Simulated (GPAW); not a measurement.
## STM contrast on 1T-CaBr2 monolayer

What would a tunnelling microscope show on 1T-CaBr2 monolayer?

Method: GPAW, PAW setups; layer in a repeated cell with vacuum, relaxation of atoms and in-plane cell, in the first sound run; inputs show where later runs differ, in GPAW 26.7.0.

## 1. The starting structure

The cell holds 3 atoms: 2 Br and 1 Ca. Cell: a = 4.270 Å, b = 4.270 Å, c = 19.024 Å, α = 90.0°, β = 90.0°, γ = 120.0°. Vacuum lies along c.

## 2. Relaxing the atoms

The atoms are relaxed first, since the surface dipole, and with it the work function, follows the positions of the outer layers.

run.py

```python
import json
import numpy as np
from ase import Atoms
from ase.filters import FrechetCellFilter
from ase.optimize import BFGS
from gpaw import GPAW, PW

slab = Atoms(
    ['Br', 'Ca', 'Br'],
    positions=[
        [2.13500, 1.23264, 8.00000],
        [0.00000, 0.00000, 9.51196],
        [-0.00000, 2.46529, 11.02393]],
    cell=[[4.27, 0.0, 0.0], [-2.135, 3.69793, 0.0], [0.0, 0.0, 19.0239]],
    pbc=[True, True, True])

slab.calc = GPAW(mode=PW(600), xc='PBE', kpts={'size': (9, 9, 1), 'gamma': True},
                 occupations={'name': 'fermi-dirac', 'width': 0.05}, nbands='160%',
                 convergence={'density': 1e-05}, maxiter=200,
                 symmetry={'tolerance': 1e-3}, txt='slab.txt')
result = {}
# The in-plane cell is free; stress needs a cell that repeats along all three vectors
path = []
opt = BFGS(FrechetCellFilter(slab, mask=[1, 1, 0, 0, 0, 1]), maxstep=0.2)
opt.attach(lambda: path.append((slab.get_potential_energy(), slab.positions.tolist(), slab.get_forces().tolist())))
result['relaxed'] = bool(opt.run(fmax=0.02, steps=45))
result['path'] = path
result['cell'] = slab.cell.tolist()
print('in-plane lattice', slab.cell.cellpar().round(4)[[0, 1, 5]])
energy = slab.get_potential_energy()
fermi = slab.calc.get_fermi_level()
v = slab.calc.get_electrostatic_potential().mean((0, 1)) - fermi
n = slab.calc.get_pseudo_density().mean((0, 1))
L = slab.cell[2, 2]
z = np.arange(len(v)) * L / len(v)
low, high = slab.positions[:, 2].min(), slab.positions[:, 2].max()
below, above = np.interp([low - 5.8, high + 5.8], z, v)
slopes = [np.interp(x, z, np.gradient(v, z)) for x in (low - 5.8, high + 5.8)]
eps = np.array([[slab.calc.get_eigenvalues(k, s) for k in range(len(slab.calc.get_ibz_k_points()))]
                for s in range(slab.calc.get_number_of_spins())]) - fermi
top, bottom = eps[eps < 0].max(), eps[eps > 0].min()
dipole = slab.get_dipole_moment()[2]
print(f'energy {energy:.4f} eV, Fermi level {fermi:.4f} eV, dipole {dipole:.5f} e A')
print(f'potential 5.8 A off the faces, from the Fermi level: lower {below:.4f} eV, upper {above:.4f} eV')
print(f'slope of the potential there: lower {slopes[0]:.5f}, upper {slopes[1]:.5f} eV/A')
print(f'nearest levels on the mesh: {top:.4f} and {bottom:.4f} eV')
print('magnetic moment', round(slab.get_magnetic_moment(), 3))
result.update(energy=energy, fermi=fermi, dipole=dipole, below=below, above=above, slopes=slopes, edges=[top, bottom],
              z=z.tolist(), v=v.tolist(), n=n.tolist(), positions=slab.positions.tolist(),
              forces=slab.get_forces(apply_constraint=False).tolist(), moments=slab.get_magnetic_moments().tolist())
json.dump(result, open('result.json', 'w'))
```

On the command line:

```console
> OMP_NUM_THREADS=1 OPENBLAS_NUM_THREADS=1 python run.py
```

The log of the run:

```text
Step          Energy          fmax
BFGS:    0      -11.455410        0.245531
BFGS:    1      -11.458431        0.220768
BFGS:    2      -11.470412        0.032261
BFGS:    3      -11.470486        0.023185
BFGS:    4      -11.470537        0.027782
BFGS:    5      -11.470678        0.033812
BFGS:    6      -11.470840        0.031857
BFGS:    7      -11.470957        0.018142
in-plane lattice [  4.2981   4.2981 120.    ]
energy -11.4710 eV, Fermi level -2.3110 eV, dipole 0.00028 e A
potential 5.8 A off the faces, from the Fermi level: lower 4.9005 eV, upper 4.8997 eV
slope of the potential there: lower 0.00019, upper 0.00017 eV/A
nearest levels on the mesh: -2.7078 and 2.3290 eV
magnetic moment 0.0
```

Run time: 89 s. Hardware: 1 thread of AMD EPYC 9B45 (Zen 5), shared host; peak memory 0.38 GiB.

Numbers from this step:

| Property | Result |
| --- | --- |
| dipole along the normal | 2.78e-4 e·Å |
| levels nearest the Fermi level on the mesh | -2.708, 2.329 eV from the Fermi level |

Electrostatic potential energy of an electron (without an applied field's), less the Fermi level, planar mean against z:

z (Å), electrostatic potential energy of an electron (without an applied field's), less the Fermi level, planar mean (eV) and a bar from the least value:
```
      0.0       4.90 ##############################
      0.5       4.90 ##############################
      1.0       4.90 ##############################
      1.5       4.90 ##############################
      2.0       4.90 ##############################
      2.5       4.90 ##############################
      3.0       4.90 ##############################
      3.5       4.90 ##############################
      4.0       4.90 ##############################
      4.5       4.90 ##############################
      5.0       4.90 ##############################
      5.5       4.89 ##############################
      6.0       4.83 ##############################
      6.5       4.53 #############################
      7.0       3.09 ##########################
      7.5      -2.75 ##############
      8.0      -9.38 
      8.5      -3.89 ############
      9.0      -4.16 ###########
      9.5      -9.01 #
     10.0      -4.41 ##########
     10.5      -3.66 ############
     11.0      -9.33 
     11.5      -3.20 #############
     12.0       2.96 ##########################
     12.5       4.50 #############################
     13.0       4.82 ##############################
     13.5       4.88 ##############################
     14.0       4.90 ##############################
     14.5       4.90 ##############################
     15.0       4.90 ##############################
     15.5       4.90 ##############################
     16.0       4.90 ##############################
     16.5       4.90 ##############################
     17.0       4.90 ##############################
     17.5       4.90 ##############################
     18.0       4.90 ##############################
     18.5       4.90 ##############################
```

Table of pseudo valence density, planar mean by z:

z (Å), pseudo valence density, planar mean (e/Å³) and a bar:
```
      4.5      0.000 
      5.0      0.000 
      5.5      0.001 
      6.0      0.004 
      6.5      0.021 #
      7.0      0.096 #####
      7.5      0.242 ############
      8.0      0.252 ############
      8.5      0.268 #############
      9.0      0.304 ###############
      9.5      0.605 ##############################
     10.0      0.319 ################
     10.5      0.265 #############
     11.0      0.254 #############
     11.5      0.246 ############
     12.0      0.102 #####
     12.5      0.022 #
     13.0      0.005 
     13.5      0.001 
     14.0      0.000 
     14.5      0.000
```

The relaxation lowered the energy of the cell by 0.0155 eV (energies extrapolated to zero smearing; the optimiser's log prints free energies). The largest force left on a free atom is 0.012 eV/Å.

## 3. Plane waves, PBE

The work function is the vacuum plateau of the electrostatic potential less the Fermi level; a dipole layer lets the two faces have plateaus of their own.

This step: GPAW, PAW setups; slab in vacuum (GPAW 26.7.0).

The cell differs from the one that the last finished run ended in (c 19.024 → 19.123 Å).

run.py

```python
import json
import numpy as np
from ase import Atoms
from ase.dft.stm import STM
from gpaw import GPAW, PW

slab = Atoms(
    ['Br', 'Ca', 'Br'],
    positions=[
        [2.14906, 1.24076, 8.00000],
        [0.00000, -0.00000, 9.56162],
        [-0.00000, 2.48152, 11.12324]],
    cell=[[4.29812, -0.0, 0.0], [-2.14906, 3.72228, 0.0], [0.0, 0.0, 19.1232]],
    pbc=[True, True, False])

slab.calc = GPAW(mode=PW(400), xc='PBE', kpts={'size': (9, 9, 1), 'gamma': True},
                 occupations={'name': 'fermi-dirac', 'width': 0.05}, nbands='160%',
                 convergence={'density': 1e-05}, maxiter=200,
                 poissonsolver={'dipolelayer': 'xy'},
                 symmetry={'tolerance': 1e-3}, txt='slab.txt')
result = {}
energy = slab.get_potential_energy()
fermi = slab.calc.get_fermi_level()
v = slab.calc.get_electrostatic_potential().mean((0, 1)) - fermi
n = slab.calc.get_pseudo_density().mean((0, 1))
L = slab.cell[2, 2]
z = np.arange(len(v)) * L / len(v)
low, high = slab.positions[:, 2].min(), slab.positions[:, 2].max()
below, above = np.interp([low - 5.8, high + 5.8], z, v)
slopes = [np.interp(x, z, np.gradient(v, z)) for x in (low - 5.8, high + 5.8)]
eps = np.array([[slab.calc.get_eigenvalues(k, s) for k in range(len(slab.calc.get_ibz_k_points()))]
                for s in range(slab.calc.get_number_of_spins())]) - fermi
top, bottom = eps[eps < 0].max(), eps[eps > 0].min()
dipole = slab.get_dipole_moment()[2]
print(f'energy {energy:.4f} eV, Fermi level {fermi:.4f} eV, dipole {dipole:.5f} e A')
print(f'potential 5.8 A off the faces, from the Fermi level: lower {below:.4f} eV, upper {above:.4f} eV')
print(f'slope of the potential there: lower {slopes[0]:.5f}, upper {slopes[1]:.5f} eV/A')
print(f'nearest levels on the mesh: {top:.4f} and {bottom:.4f} eV')
print('magnetic moment', round(slab.get_magnetic_moment(), 3))
result.update(energy=energy, fermi=fermi, dipole=dipole, below=below, above=above, slopes=slopes, edges=[top, bottom],
              z=z.tolist(), v=v.tolist(), n=n.tolist(), positions=slab.positions.tolist(),
              forces=slab.get_forces(apply_constraint=False).tolist(), moments=slab.get_magnetic_moments().tolist())

# Images need the states of the whole zone, up to time reversal
slab.calc = slab.calc.fixed_density(symmetry={'point_group': False}, txt='states.txt', nbands='280%',
                                    convergence={'bands': 'CBM+2.3'})
stm = STM(slab)
result['stm'] = []
for bias in [-1.5, 2.0]:
    height = high + 4.0
    current = stm.get_averaged_current(bias, height)
    x, y, h = stm.scan(bias, current)
    i, f = divmod(height / L * stm.ldos.shape[2], 1)
    I = abs((1 - f) * stm.ldos[:, :, int(i)] + f * stm.ldos[:, :, int(i) + 1])
    print(f'bias {bias} V: mean current at 4.0 A {current:.4e}, corrugation {np.ptp(h):.4f} A')
    result['stm'].append(dict(bias=bias, current=current, h=(h - high).tolist(), I=I.tolist()))
json.dump(result, open('result.json', 'w'))
```

The log of the run:

```text
energy -11.4393 eV, Fermi level -2.4814 eV, dipole 0.00042 e A
potential 5.8 A off the faces, from the Fermi level: lower 5.0597 eV, upper 5.0546 eV
slope of the potential there: lower -0.00001, upper 0.00001 eV/A
nearest levels on the mesh: -2.5508 and 2.4845 eV
magnetic moment 0.0
bias -1.5 V: mean current at 4.0 A 0.0000e+00, corrugation 0.0000 A
bias 2.0 V: mean current at 4.0 A 0.0000e+00, corrugation 0.0000 A
```

It took 34 s on 1 thread; peak memory 0.42 GiB.

This step gave:

```yaml
dipole_along_the_normal: 4.23e-4 e·Å
levels_nearest_the_fermi_level_on_the_mesh: -2.551, 2.485 eV from the Fermi level
upper_work_function: 5.055 eV
lower_work_function: 5.060 eV
upper_ionisation_energy: 7.605 eV
```

Electrostatic potential energy of an electron (without an applied field's), less the Fermi level, planar mean against z:

z (Å), electrostatic potential energy of an electron (without an applied field's), less the Fermi level, planar mean (eV) and a bar from the least value:
```
      0.0       5.06 ##############################
      0.5       5.06 ##############################
      1.0       5.06 ##############################
      1.5       5.06 ##############################
      2.0       5.06 ##############################
      2.5       5.06 ##############################
      3.0       5.06 ##############################
      3.5       5.06 ##############################
      4.0       5.06 ##############################
      4.5       5.06 ##############################
      5.0       5.06 ##############################
      5.5       5.05 ##############################
      6.0       5.00 ##############################
      6.5       4.74 #############################
      7.0       3.52 ###########################
      7.5      -1.72 ################
      8.0      -9.16 
      8.5      -4.21 ##########
      9.0      -3.56 ############
      9.5      -8.69 #
     10.0      -4.81 #########
     10.5      -3.13 #############
     11.0      -8.84 #
     11.5      -4.00 ###########
     12.0       2.80 #########################
     12.5       4.59 #############################
     13.0       4.96 ##############################
     13.5       5.04 ##############################
     14.0       5.05 ##############################
     14.5       5.05 ##############################
     15.0       5.05 ##############################
     15.5       5.05 ##############################
     16.0       5.05 ##############################
     16.5       5.05 ##############################
     17.0       5.05 ##############################
     17.5       5.05 ##############################
     18.0       5.05 ##############################
     18.5       5.05 ##############################
     19.0       5.06 ##############################
```

The pseudo valence density, planar mean by z:

| z (Å) | pseudo valence density, planar mean (e/Å³) |
| --- | --- |
| 0.00 | 0 |
| 0.42 | 0 |
| 1.06 | 0 |
| 1.49 | 0 |
| 2.12 | 0 |
| 2.55 | 0 |
| 2.97 | 6.7e-7 |
| 3.61 | 1.4e-6 |
| 4.04 | 6.6e-6 |
| 4.67 | 5.4e-5 |
| 5.10 | 2.0e-4 |
| 5.52 | 7.8e-4 |
| 6.16 | 0.00595 |
| 6.59 | 0.0232 |
| 7.22 | 0.148 |
| 7.65 | 0.258 |
| 8.07 | 0.251 |
| 8.71 | 0.248 |
| 9.14 | 0.350 |
| 9.77 | 0.513 |
| 10.20 | 0.259 |
| 10.84 | 0.277 |
| 11.26 | 0.250 |
| 11.69 | 0.219 |
| 12.32 | 0.0450 |
| 12.75 | 0.0118 |
| 13.39 | 0.00154 |
| 13.81 | 4.0e-4 |
| 14.24 | 1.0e-4 |
| 14.87 | 1.4e-5 |
| 15.30 | 4.1e-6 |
| 15.94 | 0 |
| 16.36 | 0 |
| 16.79 | 0 |
| 17.42 | 0 |
| 17.85 | 0 |
| 18.49 | 0 |
| 18.91 | 0 |

The layer is gapped, so the Fermi level lies somewhere inside the gap, set by smearing and numerics, and these work functions are no property of the material; the band edges below the vacuum level are. The potential is flat to 6.4e-6 eV/Å where it is read, so the vacuum is wide enough. At -1.5 and 2 V the search found no usable constant-current contour near the set height, since the window lies inside the gap and carries no current, so the printed corrugation is no image; it is left out.

## 4. What came out

- work function, upper and lower face (Fermi level placed in the gap by the smearing): 5.055 and 5.060 eV
- ionisation energy from the upper face (highest filled level on the mesh): 7.61 eV
- electron affinity from the upper face (lowest empty Kohn-Sham level on the mesh): 2.57 eV
- dipole along the normal: 4.2e-4 e Å

With plane waves and PBE the ionisation energy from the upper face is 7.61 eV and the Kohn-Sham electron affinity 2.57 eV. The levels nearest the Fermi level on the mesh lie 5.04 eV apart, so the slab is gapped there: the smearing puts the Fermi level inside the gap, and from either face the ionisation energy is the work function plus 2.6 eV. Both are Kohn-Sham levels on the mesh, and semilocal gaps are too small, so the affinity tends to come out too large and the ionisation energy too small. The small printed dipole stands for a step of -4.8 meV from the lower to the upper face, and the probes find -5.1 meV; values this small are near the numerical noise of both. The layer's cell and atoms come from the relaxation; spin-orbit coupling and temperature are left out.

[Logs are printed without paths, hosts, clocks, repeated set-up lines and the standing remarks that a program may print on its own settings, such as how far it seeks lower states.]

[Hosts, paths, dates, database ids (printed as entryN), source tags and the programs' standing remarks are cut or masked in the printed files.]
